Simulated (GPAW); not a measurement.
## Bands by layer and vacuum level of the (110) face of zinc-blende AlP (14-atom slab)

How far below the vacuum do the levels of the (110) face of zinc-blende AlP (14-atom slab) lie, and where along the normal do they sit?

Method: DFT, PBEsol, PAW datasets of GPAW, plane waves, scalar-relativistic, in GPAW 26.7.0.

## (1) The starting structure

The cell holds 14 atoms: 7 P and 7 Al. Cell: a = 3.863 Å, b = 5.463 Å, c = 25.889 Å, α = 90.0°, β = 90.0°, γ = 90.0°. It derives from AlP. How the cell was made: stoichiometric; both faces alike; atomic planes: 7. Regions: L1, 2 atoms (1 Al and 1 P); L2, 2 atoms (1 P and 1 Al); L3, 2 atoms (1 P and 1 Al); mid, 2 atoms (1 Al and 1 P); rest, 6 atoms (3 Al and 3 P). Vacuum lies along c.

Structure file:

```xyz
14
Lattice="3.8629 0.0000 0.0000 0.0000 5.4630 0.0000 0.0000 0.0000 25.8888" Properties=species:S:1:pos:R:3
P     1.9315    1.3658   18.8888
Al    0.0000    0.0000   18.4888
Al    1.9315    2.7315   16.8073
P     3.8629    4.0972   16.8073
Al    0.0000    0.0000   14.8758
P     1.9315    1.3658   14.8758
Al    1.9315    2.7315   12.9444
P     3.8629    4.0972   12.9444
Al    0.0000    0.0000   11.0129
P     1.9315    1.3658   11.0129
Al    1.9315    2.7315    9.0815
P     3.8629    4.0972    9.0815
Al    0.0000    0.0000    7.4000
P     1.9315    1.3658    7.0000
```

## (2) Relaxing the atoms

The cut or typed positions aren't at rest, and spectra shift with geometry, so the relaxation comes first. 6 atoms are held to stand for the bulk.

The input, run.py:

```python
import json
import numpy as np
from ase import Atoms
from ase.parallel import paropen
from gpaw import GPAW, PW, FermiDirac, Mixer, MixerDif, setup_paths
from ase.constraints import FixAtoms
from ase.optimize import BFGS

setup_paths.insert(0, '.')
atoms = Atoms(['P', 'Al', 'Al', 'P', 'Al', 'P', 'Al', 'P', 'Al', 'P', 'Al', 'P', 'Al', 'P'],
              cell=[[3.862924, 0.0, 0.0], [0.0, 5.463, 0.0], [0.0, 0.0, 25.888773]],
              scaled_positions=[[0.5, 0.25, 0.729613], [0.0, 0.0, 0.714162], [0.5, 0.5, 0.649212], [1.0, 0.75, 0.649212], [0.0, 0.0, 0.574606], [0.5, 0.25, 0.574606], [0.5, 0.5, 0.5], [1.0, 0.75, 0.5], [0.0, 0.0, 0.425394], [0.5, 0.25, 0.425394], [0.5, 0.5, 0.350788], [1.0, 0.75, 0.350788], [0.0, 0.0, 0.285838], [0.5, 0.25, 0.270387]],
              pbc=(True, True, True))
params = dict(mode=PW(420),
              xc='PBEsol',
              kpts={'size': (6, 4, 1), 'gamma': True},
              occupations=FermiDirac(0.02),
              nbands=-12,
              maxiter=200,
              txt='gs.txt',
              mixer=Mixer(0.05, 8, 80))
atoms.set_constraint(FixAtoms([4, 5, 6, 7, 8, 9]))
atoms.calc = calc = GPAW(**params)
opt = BFGS(atoms, trajectory='relax.traj', logfile='relax.log')
done = opt.run(fmax=0.03, steps=45)
atoms.get_potential_energy()
ef = calc.get_fermi_level()
nk, ns = len(calc.get_ibz_k_points()), calc.get_number_of_spins()
out = dict(free=atoms.get_potential_energy(force_consistent=True), ef=ef, nel=calc.get_number_of_electrons(), cell=atoms.cell[:], frac=atoms.get_scaled_positions(wrap=False),
           eig=[[calc.get_eigenvalues(k, s) for k in range(nk)] for s in range(ns)], forces=atoms.get_forces(apply_constraint=False), done=bool(done))
out['v'] = calc.get_electrostatic_potential().mean(axis=(0, 1))
with paropen('out.json', 'w') as f:
    json.dump(out, f, default=lambda a: a.tolist())
```

The run is started by

```bash
gpaw-setup -f PBEsol P > setup.log
gpaw-setup -f PBEsol Al > setup.log
OMP_NUM_THREADS=1 mpirun -n 4 gpaw python run.py > run.log
```

Numbers of over 12 decimals in the logs are rounded to 6 here.

What it wrote:

```text
__  _  _
 | _ |_)|_||  |
 |__||  | ||/\| - 26.7.0

units:  Angstrom and eV
cores:  4
OpenMP: True

Versions:

Paths:

Git-hashes:

OMP_NUM_THREADS: 1

Environment variables:
  GPAW_CPUPY:          False
  GPAW_DEBUG:          False
  GPAW_MPI_BACKEND:    cgpaw
  GPAW_MPI_OPTIONS:    None
  GPAW_NO_C_EXTENSION: False
  GPAW_NO_GPU_MPI:     False
  GPAW_TRACE:          False
  GPAW_USE_GPUS:       False

Input parameters:
  mode=PW(ecut=420.0),
  kpts=MonkhorstPack(size=(6, 4, 1), gamma=True),
  maxiter=200,
  mixer=Pulay(name='pulay', nmaxold=8, beta=0.05, weight=80, sigma=0.015, g_ss=None),
  nbands=-12,
  occupations=Occupations(name='fermi-dirac', width=0.02, fixmagmom=False),
  xc=XC(name='PBEsol')

Diagonalizing LCAO Hamiltonian
Converting LCAO to pw mode
    .--------.
   /|        |
  / |        |
 *  |        |
 |  |        |
 |  |        |
 |  |        |
 |  |        |
 |  |        |
 |  |        |
 |  |        |
 |  | P      |
 AlP|        |
 |  |  Al    |
 |  |        |
 |  |        |
 |  | P      |
 AlP|        |
 |  |  Al    |
 |  |        |
 |  |        |
 Al | P      |
 | P|  Al    |
 |  |        |
 |  |        |
 |  |        |
 Al | P      |
 |  |        |
 |  |        |
[...]
|  .--------.
 | /        /
 |/        /
 *--------*

Atoms  # Å, Bohr magnetons
|    | symbol |        x |        y |         z |    initial magnetic moments |
|----|--------|----------|----------|-----------|-----------------------------|
|  0 |      P | 1.931462 | 1.365750 | 18.888785 | ( 0.0000,  0.0000,  0.0000) |
|  1 |     Al | 0.000000 | 0.000000 | 18.488778 | ( 0.0000,  0.0000,  0.0000) |
|  2 |     Al | 1.931462 | 2.731500 | 16.807302 | ( 0.0000,  0.0000,  0.0000) |
|  3 |      P | 3.862924 | 4.097250 | 16.807302 | ( 0.0000,  0.0000,  0.0000) |
|  4 |     Al | 0.000000 | 0.000000 | 14.875844 | ( 0.0000,  0.0000,  0.0000) |
|  5 |      P | 1.931462 | 1.365750 | 14.875844 | ( 0.0000,  0.0000,  0.0000) |
|  6 |     Al | 1.931462 | 2.731500 | 12.944387 | ( 0.0000,  0.0000,  0.0000) |
|  7 |      P | 3.862924 | 4.097250 | 12.944387 | ( 0.0000,  0.0000,  0.0000) |
|  8 |     Al | 0.000000 | 0.000000 | 11.012929 | ( 0.0000,  0.0000,  0.0000) |
|  9 |      P | 1.931462 | 1.365750 | 11.012929 | ( 0.0000,  0.0000,  0.0000) |
| 10 |     Al | 1.931462 | 2.731500 |  9.081471 | ( 0.0000,  0.0000,  0.0000) |
| 11 |      P | 3.862924 | 4.097250 |  9.081471 | ( 0.0000,  0.0000,  0.0000) |
| 12 |     Al | 0.000000 | 0.000000 |  7.399995 | ( 0.0000,  0.0000,  0.0000) |
| 13 |      P | 1.931462 | 1.365750 |  6.999988 | ( 0.0000,  0.0000,  0.0000) |

Unit cell  # Å
| periodic |        x |        y |         z |   lengths |    angles |
|----------|----------|----------|-----------|-----------|-----------|
|      yes | 3.862924 | 0.000000 |  0.000000 |  3.862924 | 90.000000 |
|      yes | 0.000000 | 5.463000 |  0.000000 |  5.463000 | 90.000000 |
|      yes | 0.000000 | 0.000000 | 25.888773 | 25.888773 | 90.000000 |

Number of symmetries: 4
Symmetry operations  # r_c * U_cc + t_c -> r_c
|   | kind |            matrix            |
|---|------|------------------------------|
| 0 |  E   |  1, 0, 0,  0, 1, 0,  0, 0, 1 |
| 1 |  σ   |  1, 0, 0,  0, 1, 0,  0, 0,-1 |
| 2 |  σ   | -1, 0, 0,  0, 1, 0,  0, 0, 1 |
| 3 |  C2  | -1, 0, 0,  0, 1, 0,  0, 0,-1 |

BZ-sampling:
  Number of BZ points: 24
  Number of IBZ points: 12

  Monkhorst-Pack size: [6, 4, 1]
  Monkhorst-Pack shift: [0.083333, 0.125, 0.0]

K-points  # in reciprocal-cell coordinates
|     |                                coordinates |     weight |
|-----|--------------------------------------------|------------|
|   0 | (  0.00000000,   0.00000000,   0.00000000) | 0.04166667 |
|   1 | (  0.00000000,   0.25000000,   0.00000000) | 0.08333333 |
|   2 | (  0.00000000,   0.50000000,   0.00000000) | 0.04166667 |
|   3 | (  0.16666667,   0.00000000,   0.00000000) | 0.08333333 |
|   4 | (  0.16666667,   0.25000000,   0.00000000) | 0.16666667 |
|   5 | (  0.16666667,   0.50000000,   0.00000000) | 0.08333333 |
|   6 | (  0.33333333,   0.00000000,   0.00000000) | 0.08333333 |
|   7 | (  0.33333333,   0.25000000,   0.00000000) | 0.16666667 |
|   8 | (  0.33333333,   0.50000000,   0.00000000) | 0.08333333 |
|   9 | (  0.50000000,   0.00000000,   0.00000000) | 0.04166667 |
| ... |                                            |            |
|  11 | (  0.50000000,   0.50000000,   0.00000000) | 0.04166667 |

Plane wave coefficients: 10742
Cutoff: 420.0 eV

Spin-components: 1 (collinear spins)
Bands:           40
Projectors:      70
Spin-degeneracy: 2
Datatype:        complex128

  Storage: CPU
  Wave functions: 82_214_400 bytes (20_553_600 per core)
  Projectors: 67_826_880 bytes (16_956_720 per core)

Parallelization:
  kpt:    4
  domain: 1
  band:   1

Density:
  Valence electrons: 56.0
  Components: 1
  Grid points: [ 20  27 125]
  Charge: 0.0  # |e|

Potential:
  Grid points: [ 20  27 125]

species:
  P:
    name:    Phosphorus
    Z:       15.0
    valence: 5
    core:    10
    charge:  0.0  # [|e|]
    compensation charges:
      type: gauss
      rc: 0.30  # [Å]
      lmax: 2
    cutoffs:
      filter: 1.69  # [Å]
      core: 1.81  # [Å]
    projectors
    | kind |    occ | energy [eV] | rcut [Å] |
    |------|--------|-------------|----------|
    |   3s |  2.000 |     -13.916 |    0.953 |
    |   3p |  3.000 |      -5.479 |    0.953 |
    |    s |        |      13.296 |    0.953 |
    |    p |        |      21.732 |    0.953 |
    |    d |        |       0.000 |    0.953 |

    Using partial waves for P as LCAO basis

  Al:
    name:    Aluminium
    Z:       13.0
    valence: 3
    core:    10
    charge:  0.0  # [|e|]
    compensation charges:
      type: gauss
      rc: 0.34  # [Å]
      lmax: 2
    cutoffs:
      filter: 1.91  # [Å]
      core: 2.36  # [Å]
    projectors
    | kind |    occ | energy [eV] | rcut [Å] |
    |------|--------|-------------|----------|
    |   3s |  2.000 |      -7.715 |    1.085 |
    |   3p |  1.000 |      -2.689 |    1.085 |
    |    s |        |      19.497 |    1.085 |
    |    p |        |      24.522 |    1.085 |
    |    d |        |       0.000 |    1.085 |

    Using partial waves for Al as LCAO basis

Reference energy: -111139.136288  # eV

eigensolver:
  PPCG
  Converge bands: occupied
  niter=2

density mixing:
  Pulay-Mixer
  Linear mixing parameters: 0.05
  Old densities: 8
  Fourier metric: weight=80, sigma=0.015

occupation numbers:
  Fermi-Dirac:
    width: 0.0200  # eV

poisson solver:
  ecut: 3360.0  # eV

xc functional:
  name: PBEsol with 2 nearest neighbor stencil

[...]
| /        /
 |/        /
 *--------*

Atoms  # Å, Bohr magnetons
|    | symbol |        x |        y |         z |    initial magnetic moments |
|----|--------|----------|----------|-----------|-----------------------------|
[...]
| 12 |     Al | 0.000000 | 0.355365 |  7.610542 | ( 0.0000,  0.0000,  0.0000) |
| 13 |      P | 1.931462 | 1.467012 |  6.970688 | ( 0.0000,  0.0000,  0.0000) |

Unit cell  # Å
| periodic |        x |        y |         z |   lengths |    angles |
|----------|----------|----------|-----------|-----------|-----------|
|      yes | 3.862924 | 0.000000 |  0.000000 |  3.862924 | 90.000000 |
|      yes | 0.000000 | 5.463000 |  0.000000 |  5.463000 | 90.000000 |
|      yes | 0.000000 | 0.000000 | 25.888773 | 25.888773 | 90.000000 |

Initialization done in: 0.778 s

convergence criteria:
- Maximum [total energy] change in last 3 cyles: 0.0005 eV / valence electron
- Maximum integral of absolute [dens]ity change: 0.0001 electrons / valence electron
- Maximum integral of absolute [eigenst]ate change: 4e-08 eV^2 / valence electron
maximum number of iterations: 200

SCF iterations
|iter     |     time |      energy | eigst |  dens |
|---------|----------|-------------|-------|-------|
|iter:   1|     532s |  -74.090644c| -3.44 |       |
[...]
|iter:   7|     549s |  -74.088444c| -6.53 | -3.52 |
|iter:   8|     552s |  -74.088440c| -6.88 | -3.77 |
|iter:   9|     554s |  -74.088440c| -7.52c| -4.16c|

Converged in 9 steps
SCF loop duration: 24.329 s (2.703 s/step)
Energy contributions relative to reference atoms: (reference = -111139.136288)

Energy contributions:
  Kinetic:          94.026976
  Coulomb:         -83.873708
  Zero:             -0.145766
  External:          0.000000
  Xc:              -84.095943
  Entropy:          -0.000000
  Spinorbit:         0.000000
  ----------------------------
  Free energy:     -74.088440
  Extrapolated:    -74.088440

dipole moment: (-57.824177, -31.238425, -0.005403)  # |e|*Ang

Fermi level: -0.027
Eigenvalues  # (at kpt = [0.000, 0.000, 0.000])
| band index |      eig [eV] | occ [0-2] |
|------------|---------------|-----------|
[...]
|        ... |               |           |
[...]
|        ... |               |           |
[...]
Gap: 0.935 eV
Transition (v -> c):
  (s=0, k=0, n=27, [0.00, 0.00, 0.00]) -> (s=0, k=9, n=28, [0.50, 0.00, 0.00])
Direct/indirect transitions are different
Direct gap: 1.306 eV
Transition at: (s=0, k=9, n=27, [0.50, 0.00, 0.00])

Forces  # eV/Ang
|       x |        y |        z |
|---------|----------|----------|
[...]
Force computation time: 0.776  # s
    .--------.
   /|        |
  / |        |
 *  |        |
[...]
|  | P      |
 AlP|        |
 |  |  Al    |
[...]
|  | P      |
 AlP|        |
 |  |  Al    |
[...]
Al | P      |
 | P|  Al    |
[...]
Al |        |
 |  | P      |
[...]
|  .--------.
 | /        /
 |/        /
 *--------*

Atoms  # Å, Bohr magnetons
|    | symbol |        x |        y |         z |    initial magnetic moments |
|----|--------|----------|----------|-----------|-----------------------------|
|  0 |      P | 1.931462 | 1.473963 | 18.916075 | ( 0.0000,  0.0000,  0.0000) |
|  1 |     Al | 0.000000 | 0.363977 | 18.276428 | ( 0.0000,  0.0000,  0.0000) |
|  2 |     Al | 1.931462 | 2.675022 | 16.880228 | ( 0.0000,  0.0000,  0.0000) |
|  3 |      P | 3.862924 | 4.045290 | 16.789991 | ( 0.0000,  0.0000,  0.0000) |
|  4 |     Al | 0.000000 | 0.000000 | 14.875844 | ( 0.0000,  0.0000,  0.0000) |
|  5 |      P | 1.931462 | 1.365750 | 14.875844 | ( 0.0000,  0.0000,  0.0000) |
|  6 |     Al | 1.931462 | 2.731500 | 12.944387 | ( 0.0000,  0.0000,  0.0000) |
|  7 |      P | 3.862924 | 4.097250 | 12.944387 | ( 0.0000,  0.0000,  0.0000) |
|  8 |     Al | 0.000000 | 0.000000 | 11.012929 | ( 0.0000,  0.0000,  0.0000) |
|  9 |      P | 1.931462 | 1.365750 | 11.012929 | ( 0.0000,  0.0000,  0.0000) |
| 10 |     Al | 1.931462 | 2.675022 |  9.008545 | ( 0.0000,  0.0000,  0.0000) |
| 11 |      P | 3.862924 | 4.045290 |  9.098782 | ( 0.0000,  0.0000,  0.0000) |
| 12 |     Al | 0.000000 | 0.363977 |  7.612345 | ( 0.0000,  0.0000,  0.0000) |
| 13 |      P | 1.931462 | 1.473963 |  6.972698 | ( 0.0000,  0.0000,  0.0000) |

Unit cell  # Å
| periodic |        x |        y |         z |   lengths |    angles |
|----------|----------|----------|-----------|-----------|-----------|
|      yes | 3.862924 | 0.000000 |  0.000000 |  3.862924 | 90.000000 |
|      yes | 0.000000 | 5.463000 |  0.000000 |  5.463000 | 90.000000 |
|      yes | 0.000000 | 0.000000 | 25.888773 | 25.888773 | 90.000000 |

Initialization done in: 0.784 s

convergence criteria:
- Maximum [total energy] change in last 3 cyles: 0.0005 eV / valence electron
- Maximum integral of absolute [dens]ity change: 0.0001 electrons / valence electron
- Maximum integral of absolute [eigenst]ate change: 4e-08 eV^2 / valence electron
maximum number of iterations: 200

SCF iterations
|iter     |     time |      energy | eigst |  dens |
|---------|----------|-------------|-------|-------|
|iter:   1|     558s |  -74.090822c| -3.95 |       |
|iter:   2|     561s |  -74.090653c| -5.50 | -2.88 |
|iter:   3|     564s |  -74.090340c| -5.17 | -2.95 |
|iter:   4|     567s |  -74.090305c| -6.16 | -3.27 |
|iter:   5|     569s |  -74.090281c| -5.97 | -3.38 |
|iter:   6|     572s |  -74.090275c| -6.96 | -3.57 |
|iter:   7|     575s |  -74.090274c| -7.37 | -3.85 |
|iter:   8|     578s |  -74.090274c| -7.65c| -4.05c|

Converged in 8 steps
SCF loop duration: 21.594 s (2.699 s/step)
Energy contributions relative to reference atoms: (reference = -111139.136288)

Energy contributions:
  Kinetic:          94.116798
  Coulomb:         -83.948365
  Zero:             -0.145803
  External:          0.000000
  Xc:              -84.112903
  Entropy:          -0.000000
  Spinorbit:         0.000000
  ----------------------------
  Free energy:     -74.090274
  Extrapolated:    -74.090274

dipole moment: (-57.823323, -31.094971, 0.002433)  # |e|*Ang

Fermi level: -0.027
Eigenvalues  # (at kpt = [0.000, 0.000, 0.000])
| band index |      eig [eV] | occ [0-2] |
|------------|---------------|-----------|
[...]
|        ... |               |           |
[...]
|         29 |         1.459 |     0.000 |
|         30 |         1.997 |     0.000 |
|         31 |         2.205 |     0.000 |
|         32 |         2.594 |     0.000 |
|         33 |         2.605 |     0.000 |
|         34 |         3.184 |     0.000 |
|         35 |         3.467 |     0.000 |
|        ... |               |           |
|         39 |         4.078 |     0.000 |

Gap: 0.941 eV
Transition (v -> c):
  (s=0, k=0, n=27, [0.00, 0.00, 0.00]) -> (s=0, k=9, n=28, [0.50, 0.00, 0.00])
Direct/indirect transitions are different
Direct gap: 1.303 eV
Transition at: (s=0, k=9, n=27, [0.50, 0.00, 0.00])

Forces  # eV/Ang
|        x |        y |        z |
|----------|----------|----------|
[...]
|  0.00000 |  0.00871 |  0.00000 |  # Al   6
|  0.00000 | -0.01889 |  0.00000 |  # P    7
|  0.00000 | -0.11902 |  0.13068 |  # Al   8
| -0.00000 |  0.07509 | -0.15561 |  # P    9
|  0.00000 | -0.01308 | -0.02104 |  # Al  10
|  0.00000 | -0.01808 |  0.02808 |  # P   11
|  0.00000 |  0.04140 | -0.04562 |  # Al  12
|  0.00000 |  0.03873 | -0.02457 |  # P   13

Force computation time: 0.784  # s
    .--------.
   /|        |
  / |        |
 *  |        |
[...]
|  | P      |
 AlP|        |
 |  |  Al    |
[...]
|  | P      |
 AlP|        |
 |  |  Al    |
[...]
|  |        |
 Al | P      |
 | P|  Al    |
 |  |        |
 |  |        |
 Al |        |
 |  | P      |
 |  |        |
 |  |        |
 |  |        |
 |  |        |
 |  |        |
 |  .--------.
 | /        /
 |/        /
 *--------*

Ato
```

Elapsed: 12 min, on 4 MPI ranks of Arm Neoverse V1, shared host; 48 min of CPU time.

Relaxation path (22 of 27):

```tsv
step	energy less that of the first step (eV)	largest force (eV/Å)
1	0.0000	3.0623
2	-0.3550	1.9845
3	-0.6784	0.9131
5	-0.8297	0.9542
6	-0.9180	0.8532
7	-0.9816	0.4186
8	-1.0010	0.3433
10	-1.0187	0.2485
11	-1.0263	0.1977
12	-1.0307	0.1588
13	-1.0336	0.1453
15	-1.0395	0.1546
16	-1.0427	0.1899
17	-1.0457	0.1886
18	-1.0503	0.1990
20	-1.0555	0.0616
21	-1.0558	0.0409
22	-1.0560	0.0386
23	-1.0563	0.0438
25	-1.0571	0.0564
26	-1.0574	0.0401
27	-1.0576	0.0264
```

The atoms that moved most (Å):

```tsv
atom	dx	dy	dz	length
Al2	0.000	0.376	-0.201	0.426
Al13	0.000	0.376	0.201	0.426
P14	0.000	0.128	-0.039	0.134
P1	0.000	0.128	0.039	0.134
Al3	0.000	-0.053	0.074	0.091
Al11	0.000	-0.053	-0.074	0.091
P4	0.000	-0.045	-0.015	0.047
P12	0.000	-0.045	0.015	0.047
```

Final coordinates:

```xyz
14
Lattice="3.8629 0.0000 0.0000 0.0000 5.4630 0.0000 0.0000 0.0000 25.8888" Properties=species:S:1:pos:R:3
P     1.9315    1.4942   18.9276
Al    0.0000    0.3758   18.2882
Al    1.9315    2.6785   16.8811
P     3.8629    4.0523   16.7924
Al    0.0000    0.0000   14.8758
P     1.9315    1.3658   14.8758
Al    1.9315    2.7315   12.9444
P     3.8629    4.0972   12.9444
Al    0.0000    0.0000   11.0129
P     1.9315    1.3658   11.0129
Al    1.9315    2.6785    9.0077
P     3.8629    4.0523    9.0964
Al    0.0000    0.3758    7.6006
P     1.9315    1.4942    6.9612
```

A gap read on the k-mesh alone can miss the band edges.

Numbers from this step:

| Property | Result |
| --- | --- |
| free energy | -74.0924 eV |
| Fermi energy | -0.1066 eV |
| gap on the k-mesh | 0.9373 eV |
| ionisation potential, upper face | 5.713 eV |
| upper vacuum level less the lowest empty level (Kohn–Sham affinity) | 4.776 eV |
| ionisation potential, lower face | 5.713 eV |

The relaxation ends 76 meV an atom lower, with a reported largest force of 0.026 eV/Å.

(Part 1 of 3 ends here.)

[Logs are printed without paths, hosts, clocks, repeated set-up lines and the standing remarks that a program may print on its own settings, such as how far it seeks lower states.]

[Hosts, paths, dates, database ids (printed as entryN), source tags and the programs' standing remarks are cut or masked in the printed files.]

[Maps of the electrostatic potential energy from the unnamed code leave out the sawtooth potential of an applied field or a dipole correction, so their vacuum need not be flat; work functions include it.]
